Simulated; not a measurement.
# K on Rh(100): change of the work function, part 3 of 5

Aim: the work function of Rh(100) at several coverages of K (hollow site), and the dipole that each adsorbate carries.

Plane-wave DFT, PBE, built-in PAW (the session's first sound run).

So far, work function, upper face (eV): step 2 (the clean slab) 5.08; step 3 (37 atoms, coverage 0.111 ML, cell 3x3) 2.52.

## 4. The covered slab, k-mesh 6×6×1, coverage 0.25 ML

System of this step: KRh16 (K/Rh(100)). The cell holds 17 atoms: 16 Rh and 1 K. Cell: a = 5.374 Å, b = 5.374 Å, c = 26.784 Å, α = 90.0°, β = 90.0°, γ = 90.0°. Vacuum lies along c.

Another coverage, to see how the dipoles act on each other as their distance changes.

input.yaml reads:

```yaml
crystal:
  lattice:
    - [5.374011537, 0.0, 0.0]
    - [0.0, 5.374011537, 0.0]
    - [0.0, 0.0, 26.78417639]
  atoms:
    - { symbol: Rh, position: [0.25, 0.25, 0.3360192925] }
    - { symbol: Rh, position: [0.0, 0.0, 0.4069566987] }
    - { symbol: Rh, position: [0.25, 0.25, 0.4792828652] }
    - { symbol: Rh, position: [0.0, 0.0, 0.5488293185] }
    - { symbol: Rh, position: [0.25, 0.75, 0.3360192925] }
    - { symbol: Rh, position: [0.0, 0.5, 0.4069566987] }
    - { symbol: Rh, position: [0.25, 0.75, 0.4792828652] }
    - { symbol: Rh, position: [0.0, 0.5, 0.5488293185] }
    - { symbol: Rh, position: [0.75, 0.25, 0.3360192925] }
    - { symbol: Rh, position: [0.5, 0.0, 0.4069566987] }
    - { symbol: Rh, position: [0.75, 0.25, 0.4792828652] }
    - { symbol: Rh, position: [0.5, 0.0, 0.5488293185] }
    - { symbol: Rh, position: [0.75, 0.75, 0.3360192925] }
    - { symbol: Rh, position: [0.5, 0.5, 0.4069566987] }
    - { symbol: Rh, position: [0.75, 0.75, 0.4792828652] }
    - { symbol: Rh, position: [0.5, 0.5, 0.5488293185] }
    - { symbol: K, position: [0.25, 0.25, 0.6639807075] }
kpoints:
  mp_grid: { grid: [6, 6, 1] }
hamiltonian:
  xc: pbe
scf:
  occupations: { method: fermi_dirac, width: 0.1 }
  convergence: { dr2_threshold: 1.0e-08 }
efield:
  axis: 3
  dipole_correction: true
  ramp_position: 0.97
  ramp_width: 0.06
relax:
  f_tol: 0.02
  max_steps: 60
  constraints: [{ sites: [0, 1, 4, 5, 8, 9, 12, 13] }]
output:
  bader: true
  dos: { projected: true, e_range: [-8, 4] }
  write_potential: true
  write_density: true
  volumetric_format: npy
  elf: true
```

Command:

```sh
dft run input.yaml --threads 4 --pin off --max-ram 12288MiB --backend cpu --events-out ev --progress --plain --runs-dir out
```

Numbers of over 12 decimals in the logs are rounded to 6 here.

What it wrote:

```text
[...]
Crystal: 17 atoms, lattice volume = 773.527 Å³
Basis set: ecut = 420 eV, 15001 PW (Γ), exchange–correlation on 72×72×360 points (8 copies of the dense FFT grid, shifted against one another)
Bands: 169, of which v1, the nominal top of the filled ones, is band 141 counted from 1 (140 counted from 0)
Symmetry: 8 space group operations
[...]
k-points: 10 of 36
[...]
SCF iter   1: F=—  HF=-103976.825492 eV  |F-HF|=—  |Δ(HF+E_count)|=         —  Δρ=6.37e-3  dr2=3.67e0  ethr=1.77e-3  p=0.545 e·Å  D=1.27e-1 V/Å  ΔV_dip=-3.41 eV  dr2_dipole=1.03e0  V_vac-E_F(+/−)=1.34/4.75 eV  ⟨swp⟩=7.6  Hψ=7122  notcnv=0  defer=12
[...]
SCF iter  12: F=-103976.728200 eV  HF=-103976.728200 eV  |F-HF|=3.50e-8  |Δ(HF+E_count)|=   6.11e-8  Δρ=5.74e-7  dr2=4.99e-9  ethr=3.56e-12  p=0.520 e·Å  D=1.22e-1 V/Å  ΔV_dip=-3.26 eV  dr2_dipole=1.26e-10  V_vac-E_F(+/−)=1.84/5.10 eV  ⟨swp⟩=15.3  Hψ=12346  notcnv=0
SCF 1 converged in 12 iterations: F = -103976.728200 eV  dr2 = 4.99e-9
[...]
relax step   1: F+E_penalty+E_count = -103976.72819957 eV  Δ(F+E_penalty+E_count) = +0.000e0 eV  max|allowed force component| = 5.949e-1 eV/Å  Δτ_max = 0.0000 Å  (12 SCF iters, accepted)
[...]
SCF iter  10: F=-103976.788312 eV  HF=-103976.788312 eV  |F-HF|=4.39e-9  |Δ(HF+E_count)|=   6.41e-8  Δρ=4.51e-7  dr2=5.47e-9  ethr=3.56e-12  p=0.534 e·Å  D=1.25e-1 V/Å  ΔV_dip=-3.35 eV  dr2_dipole=9.53e-10  V_vac-E_F(+/−)=1.75/5.10 eV  ⟨swp⟩=13.8  Hψ=12346  notcnv=0
SCF 2 converged in 10 iterations: F = -103976.788312 eV  dr2 = 5.47e-9
[...]
relax step   2: F+E_penalty+E_count = -103976.78831173 eV  Δ(F+E_penalty+E_count) = -6.011e-2 eV  max|allowed force component| = 4.970e-1 eV/Å  Δτ_max = 0.0975 Å  (10 SCF iters, accepted)
SCF iter   1: F=—  HF=-103976.868752 eV  |F-HF|=—  |Δ(HF+E_count)|=         —  Δρ=2.94e-3  dr2=5.46e-1  ethr=2.96e-3  p=0.534 e·Å  D=1.25e-1 V/Å  ΔV_dip=-3.35 eV  dr2_dipole=9.74e-2  V_vac-E_F(+/−)=1.77/5.11 eV  ⟨swp⟩=5.1  Hψ=3334  notcnv=0  defer=30
[...]
SCF iter  11: F=-103976.860799 eV  HF=-103976.860799 eV  |F-HF|=1.99e-8  |Δ(HF+E_count)|=   7.72e-8  Δρ=4.23e-7  dr2=3.36e-9  ethr=3.56e-12  p=0.558 e·Å  D=1.31e-1 V/Å  ΔV_dip=-3.50 eV  dr2_dipole=2.46e-10  V_vac-E_F(+/−)=1.60/5.10 eV  ⟨swp⟩=15.5  Hψ=11502  notcnv=0
SCF 3 converged in 11 iterations: F = -103976.860799 eV  dr2 = 3.36e-9
relax step   3: F+E_penalty+E_count = -103976.86079879 eV  Δ(F+E_penalty+E_count) = -7.249e-2 eV  max|allowed force component| = 2.037e-1 eV/Å  Δτ_max = 0.1950 Å  (11 SCF iters, accepted)
[...]
relax step   4: F+E_penalty+E_count = -103976.86931445 eV  Δ(F+E_penalty+E_count) = -8.516e-3 eV  max|allowed force component| = 1.147e-1 eV/Å  Δτ_max = 0.1610 Å  (10 SCF iters, accepted)
SCF iter   1: F=—  HF=-103976.873137 eV  |F-HF|=—  |Δ(HF+E_count)|=         —  Δρ=5.83e-4  dr2=1.63e-2  ethr=3.72e-5  p=0.569 e·Å  D=1.33e-1 V/Å  ΔV_dip=-3.57 eV  dr2_dipole=3.81e-3  V_vac-E_F(+/−)=1.52/5.09 eV  ⟨swp⟩=3.1  Hψ=3162  notcnv=0  defer=34
[...]
SCF iter   9: F=-103976.872160 eV  HF=-103976.872160 eV  |F-HF|=5.63e-9  |Δ(HF+E_count)|=   4.40e-8  Δρ=3.46e-7  dr2=2.77e-9  ethr=3.56e-12  p=0.567 e·Å  D=1.33e-1 V/Å  ΔV_dip=-3.56 eV  dr2_dipole=1.12e-9  V_vac-E_F(+/−)=1.54/5.10 eV  ⟨swp⟩=13.8  Hψ=11892  notcnv=0
SCF 5 converged in 9 iterations: F = -103976.872160 eV  dr2 = 2.77e-9
[...]
relax step   5: F+E_penalty+E_count = -103976.87216028 eV  Δ(F+E_penalty+E_count) = -2.846e-3 eV  max|allowed force component| = 1.639e-2 eV/Å  Δτ_max = 0.0440 Å  (9 SCF iters, accepted)
[...]
SCF converged after 9 iterations
Free energy (F): -103976.872160 eV
[...]
Internal energy: -103975.859375 eV  (E = F + TS)
E sigma→0 (E₀):  -103976.365768 eV
Entropy (-TS):   -1.012785 eV (-59.576 meV/atom)
Fermi energy:    4.375021 eV
Dipole field:    D = 0.132765 V/Å  (p = 0.567541 e·Å, saw-weighted, corrected)
Work function:   Φ+ = 1.5402 eV   Φ− = 5.0962 eV
[...]
--- Forces (eV/Å), atoms counted from 1 ---
  atom   1  Rh    -0.00000000     0.00000000     0.28373635
  atom   2  Rh     0.02590506     0.02590506    -0.28664173
  atom   3  Rh     0.00000000     0.00000000    -0.00211896
  atom   4  Rh     0.00072753     0.00072753    -0.00078981
  atom   5  Rh    -0.00000000     0.00000000     0.28446432
  atom   6  Rh     0.02590506    -0.02590506    -0.28664173
  atom   7  Rh    -0.00000000     0.00000000    -0.00034456
  atom   8  Rh     0.00072753    -0.00072753    -0.00078981
  atom   9  Rh     0.00000000     0.00000000     0.28446432
  atom  10  Rh    -0.02590506     0.02590506    -0.28664173
  atom  11  Rh     0.00000000     0.00000000    -0.00034456
  atom  12  Rh    -0.00072753     0.00072753    -0.00078981
  atom  13  Rh    -0.00000000     0.00000000     0.28373217
  atom  14  Rh    -0.02590506    -0.02590506    -0.28664173
  atom  15  Rh     0.00000000     0.00000000    -0.00029680
  atom  16  Rh    -0.00072753    -0.00072753    -0.00078981
  atom  17  K     -0.00000000     0.00000000     0.01638830
  max |Σ_I F_I| component: 4.56e-5 eV/Å
--- Band table (eV; the first three rows and the last of 10) ---
  k-point 0: bands = [... 137 lower, 4.4029, 4.6266, 4.6701, 4.8244, 4.8258, 4.8258, 4.8357, 4.8381, ... 24 higher]
  k-point 1: bands = [... 137 lower, 4.4961, 4.5243, 4.5634, 4.6261, 4.6654, 4.6884, 4.7311, 4.8683, ... 24 higher]
  k-point 2: bands = [... 137 lower, 4.2592, 4.3046, 4.4258, 4.4357, 4.4419, 4.4641, 4.7149, 4.7302, ... 24 higher]
  k-point 9: bands = [... 137 lower, 3.4156, 3.4189, 3.4381, 4.0274, 4.0274, 4.0424, 4.0550, 4.1234, ... 24 higher]
--- Relaxed structure (5 steps of the walk, 5 accepted, 0 SCFs on fresh bases) ---
  F+E_penalty+E_count = -103976.87216028 eV   max|allowed force component| = 1.639e-2 eV/Å
  atoms:
    - { symbol: Rh, position: [0.25, 0.25, 0.336019] }
    - { symbol: Rh, position: [0.0, 0.0, 0.4069566987] }
    - { symbol: Rh, position: [0.25, 0.25, 0.480043] }
    - { symbol: Rh, position: [-0.00132501, -0.00132501, 0.549109] }
    - { symbol: Rh, position: [0.25, 0.75, 0.336019] }
    - { symbol: Rh, position: [0.0, 0.5, 0.4069566987] }
    - { symbol: Rh, position: [0.25, 0.75, 0.479656] }
    - { symbol: Rh, position: [-0.00132501, 0.501325, 0.549109] }
    - { symbol: Rh, position: [0.75, 0.25, 0.336019] }
    - { symbol: Rh, position: [0.5, 0.0, 0.4069566987] }
    - { symbol: Rh, position: [0.75, 0.25, 0.479656] }
    - { symbol: Rh, position: [0.501325, -0.00132501, 0.549109] }
    - { symbol: Rh, position: [0.75, 0.75, 0.336019] }
    - { symbol: Rh, position: [0.5, 0.5, 0.4069566987] }
    - { symbol: Rh, position: [0.75, 0.75, 0.478909] }
    - { symbol: Rh, position: [0.501325, 0.501325, 0.549109] }
    - { symbol: K, position: [0.25, 0.25, 0.648694] }
--- Bader charges: 17 sites ---
  site symbol  charge [e]  shift [e]
     0     Rh     -0.0421     0.0001
     1     Rh      0.0378     0.0001
     2     Rh      0.0338     0.0001
     3     Rh     -0.1977     0.0001
     4     Rh     -0.0392     0.0001
     5     Rh      0.0378     0.0001
     6     Rh      0.0313     0.0001
     7     Rh     -0.1977     0.0001
     8     Rh     -0.0392     0.0001
     9     Rh      0.0378     0.0001
    10     Rh      0.0313     0.0001
    11     Rh     -0.1977     0.0001
    12     Rh     -0.0390     0.0001
    13     Rh      0.0378     0.0001
    14     Rh      0.0320     0.0001
    15     Rh     -0.1977     0.0001
    16      K      0.6709     0.0000
  estimated error of the sums over rays = 4.6e-4 e
```

It took 4.1 min on 4 threads of Arm Neoverse V1, shared host; peak memory 3.2 GiB.

The steps of the relaxation:

```tsv
step	energy less that of the first step (eV)	largest force component (eV/Å)
1	0.0000	0.5949
2	-0.0601	0.4970
3	-0.1326	0.2037
4	-0.1411	0.1147
5	-0.1440	0.0164
```

Forces are held to the 8 operations that the run works with; a distortion that breaks them can't arise in this run.

The atoms that moved most (Å):

```tsv
atom	dx	dy	dz	length
K17	0.000	0.000	-0.409	0.409
Rh3	0.000	0.000	0.020	0.020
Rh16	0.007	0.007	0.007	0.013
Rh12	0.007	-0.007	0.007	0.013
Rh8	-0.007	0.007	0.007	0.013
Rh4	-0.007	-0.007	0.007	0.013
Rh15	0.000	0.000	-0.010	0.010
Rh11	0.000	0.000	0.010	0.010
```

This step gave:

```yaml
energy_at_zero_smearing: -103976.3658 eV
work_function_upper_face: 1.540 eV
work_function_lower_face: 5.096 eV
dipole_along_the_normal: 0.5675 e·Å
step_between_the_vacuum_levels: -3.556 eV
```

Running mean over 1.9 Å of the planar mean; the ramp of the sawtooth is left out. The electron's electrostatic potential energy less the Fermi level by z:

z (Å), electron's electrostatic potential energy less the Fermi level (eV) and a bar from the least value:
```
      3.5        5.1 ##############################
      4.0        5.1 ##############################
      4.5        5.1 ##############################
      5.0        5.1 ##############################
      5.5        5.1 ##############################
      6.0        5.0 ##############################
      6.5        4.9 ##############################
      7.0        4.4 #############################
      7.5        2.2 #########################
      8.0       -3.6 ################
      8.5       -9.8 ######
      9.0      -12.4 ##
      9.5      -12.9 #
     10.0      -13.0 #
     10.5      -13.0 #
     11.0      -13.0 #
     11.5      -12.7 #
     12.0      -12.6 #
     12.5      -12.9 #
     13.0      -13.2 
     13.5      -13.5 
     14.0      -13.4 
     14.5      -12.9 #
     15.0      -11.5 ###
     15.5       -6.8 ###########
     16.0       -1.1 ####################
     16.5        1.0 #######################
     17.0        0.3 ######################
     17.5       -0.4 #####################
     18.0       -0.3 #####################
     18.5        0.4 ######################
     19.0        1.1 #######################
     19.5        1.3 ########################
     20.0        1.4 ########################
     20.5        1.5 ########################
     21.0        1.5 ########################
     21.5        1.5 ########################
     22.0        1.5 ########################
     22.5        1.5 ########################
     23.0        1.5 ########################
     23.5        1.5 ########################
```

The density of states has structure finer than the step of the table below, so its rows give means over 0.25 eV, whole bins alone (the curve runs from -8 to 1.98 eV). Peaks (eV: height): -4.060: 41.9, -2.710: 42.3, -2.560: 63.4, -2.140: 41.7, -1.650: 41.7, -1.470: 51.0, 0.630: 50.8.

Table of density of states by energy, zero at the Fermi level; means over each step:

energy (eV), density of states (states/eV a cell) and a bar:
```
    -7.50        0.0 
    -7.25        0.1 
    -7.00        1.1 #
    -6.75        1.1 #
    -6.50        1.2 #
    -6.25        1.4 #
    -6.00        1.7 #
    -5.75        5.3 ####
    -5.50       15.3 #############
    -5.25       24.2 ####################
    -5.00       26.4 ######################
    -4.75       21.9 ##################
    -4.50       22.9 ###################
    -4.25       24.6 ####################
    -4.00       24.3 ####################
    -3.75       21.5 ##################
    -3.50       17.1 ##############
    -3.25       19.6 ################
    -3.00       19.7 ################
    -2.75       30.0 #########################
    -2.50       36.5 ##############################
    -2.25       32.4 ###########################
    -2.00       17.9 ###############
    -1.75       26.3 ######################
    -1.50       32.2 ##########################
    -1.25       22.2 ##################
    -1.00       28.4 #######################
    -0.75       30.6 #########################
    -0.50       27.0 ######################
    -0.25       28.1 #######################
     0.00       34.9 #############################
     0.25       22.7 ###################
     0.50       31.9 ##########################
     0.75       21.6 ##################
     1.00        9.2 ########
     1.25        6.4 #####
     1.50        7.1 ######
     1.75        8.0 #######
```

Projected DOS per atom over height of the atomic layer and energy from the Fermi level. Layers: Rh4 Rh4 Rh4 Rh4 K from below.

Ten even steps from '_' (0.00 states/eV) to '@' (2.47 states/eV), each cell a mean:
```
........::
........::
--------::
******++::
@@##**%%..
@@++==##__
##++**%%__
@@++++%%__
##----##__
%%****@@__
**##%%##__
==++++==__
========__
********__
==****==__
::%%@@--__
..++**..__
____..____
__________
__________
__________
__________
```
Columns: height of the atomic layer (Å) from 9 to 17.4 (not evenly spaced); rows upwards: energy from the Fermi level (eV) from -7.96 to 1.95.

Valence density in the ca plane at fractional y = 0.250, with atoms of Rh and K within 0.2 Å of it. It is the smooth field of the valence electrons, not physical close to the nuclei.

Ten steps, logarithmic in the rise over the least value, from '0' (0 e/Å³) to '9' (13 e/Å³), each cell a mean:
```
12333222222233322222210000000000000000000000
25775322222467642222110000000000000000000000
47997421122589963211100000000000000000000000
48998521123699973211100000000000000000000000
36886422222578853221110000000000000000000000
24554222222345532222110000000000000000000000
12332222222223222222210000000000000000000000
12333222222233322222211112220000000000000000
25775322222467642222111245542000000000000000
47997421122589963211111367763100000000000000
48998521123699973211111367764100000000000000
36887422222478853221111256653100000000000000
23554222222345432222111134431000000000000000
12222222222223222222211011110000000000000000
```
Columns run along c (16.0 Å, from fractional 0.30 to 0.90 of the cell), rows up along a (5.4 Å). Atoms in or near the plane, at fractional coordinates: Rh at (0.34, 0.25), Rh at (0.48, 0.25), Rh at (0.34, 0.75), Rh at (0.48, 0.75), K at (0.65, 0.25).

ELF in the ca plane at fractional y = 0.250, with atoms of Rh and K within 0.2 Å of it. It is the smooth field of the valence electrons, not physical close to the nuclei.

Ten even steps from '0' (0.00) to '9' (0.86), each cell a mean:
```
22322222223223222223332100000000000000000000
24664222222256532222222210000000000000000000
47887322222588862222222211000000000000000000
47887422222588862222222211100000000000000000
36776322222368742222222210000000000000000000
23443222222234322222332100000000000000000000
23322222223322223223332101110000000000000000
22332222223223222223331036763100000000000000
24664222222256532222220389997300000100000000
47887322222578862222210699899510001100000000
47887422222588863222211798799510001100000000
36776322222368742222210499998410000100000000
23443222222234322222321168985200000000000000
23322222223322223223332012431000000000000000
```
Columns run along c (16.0 Å, from fractional 0.30 to 0.90 of the cell), rows up along a (5.4 Å). Atoms in or near the plane, at fractional coordinates: Rh at (0.34, 0.25), Rh at (0.48, 0.25), Rh at (0.34, 0.75), Rh at (0.48, 0.75), K at (0.65, 0.25).

Electrostatic potential energy in the ca plane at fractional y = 0.250, with atoms of Rh and K within 0.2 Å of it. With pseudopotentials it is smooth inside the atoms' cores, unlike the true potential.

Ten even steps from '0' (-74 eV) to '9' (8 eV), each cell a mean:
```
99889999999988899999999999999999999999999999
86336899999853479999999999999999999999999999
72002799999510048999999999999999999999999999
72001799999500038999999999999999999999999999
84114899999731269999999999999999999999999999
98668999999976789999999999999999999999999999
99999999999999999999999999999999999999999999
99889999999988899999999998899999999999999999
86436899999853479999999976678999999999999999
72002799999610048999999853358999999999999999
72001799999500038999999853347999999999999999
84114899999731259999999864468999999999999999
98668999999976789999999987789999999999999999
99999999999999999999999999999999999999999999
```
Columns run along c (16.0 Å, from fractional 0.30 to 0.90 of the cell; values clipped at the 3rd and 97th percentile), rows up along a (5.4 Å). Atoms in or near the plane, at fractional coordinates: Rh at (0.34, 0.25), Rh at (0.48, 0.25), Rh at (0.34, 0.75), Rh at (0.48, 0.75), K at (0.65, 0.25).

The relaxation took 5 steps and lowered the energy by 0.14 eV; the largest force on the free atoms ends at 0.016 eV/Å.

By hand: a sheet of dipoles makes a step −p/(ε₀A) in the electron's potential. With e/ε₀ = 180.95 V·Å, p = 0.5675 e·Å and A = 28.88 Å², that is −180.95 × (0.5675) / 28.88 = -3.556 eV, and the two vacuum levels of the run differ by -3.556 eV.

The covered face has 1.54 eV, -3.54 eV against the clean one; the bare back face has moved by +0.02 eV, a measure of how thin the slab is.

## 5. Work function against coverage

This step: plane-wave DFT, PBE, built-in PAW; work function against coverage.

The runs are now put side by side.

Numbers from this step:

- work function of the clean face: 5.082 eV
- largest change of the work function: -3.541 eV

Work function of the covered face against coverage:

```tsv
coverage (adsorbates/nm²)	work function of the covered face (eV)
0.00	5.08
1.54	2.52
3.46	1.54
```

The dipole per adsorbate comes from the change of the cell's dipole. Coverage, by row:

```tsv
coverage (1/nm²)	coverage (ML)	work function (eV)	change (eV)	dipole per adsorbate, positive end outwards (debye)	mean height of the added atoms over the highest substrate atom (Å)
1.539	0.1111	2.516	-2.565	4.422	2.72
3.463	0.25	1.54	-3.541	2.727	2.667
```

(Part 3 of 5 ends here.)

[Logs are printed without paths, hosts, clocks, repeated set-up lines and the standing remarks that a program may print on its own settings, such as how far it seeks lower states.]

[Hosts, paths, dates, database ids (printed as entryN), source tags and the programs' standing remarks are cut or masked in the printed files.]

[Maps of the electrostatic potential energy from the program leave out the sawtooth potential of an applied field or a dipole correction, so their vacuum need not be flat; planar profiles and work functions include it.]

[The density of states shown here was stored with 400 of the rows of the run's finer table, so its peaks can read low, often by over a quarter, or be missed, and its means over a window can be off by a tenth or more.]
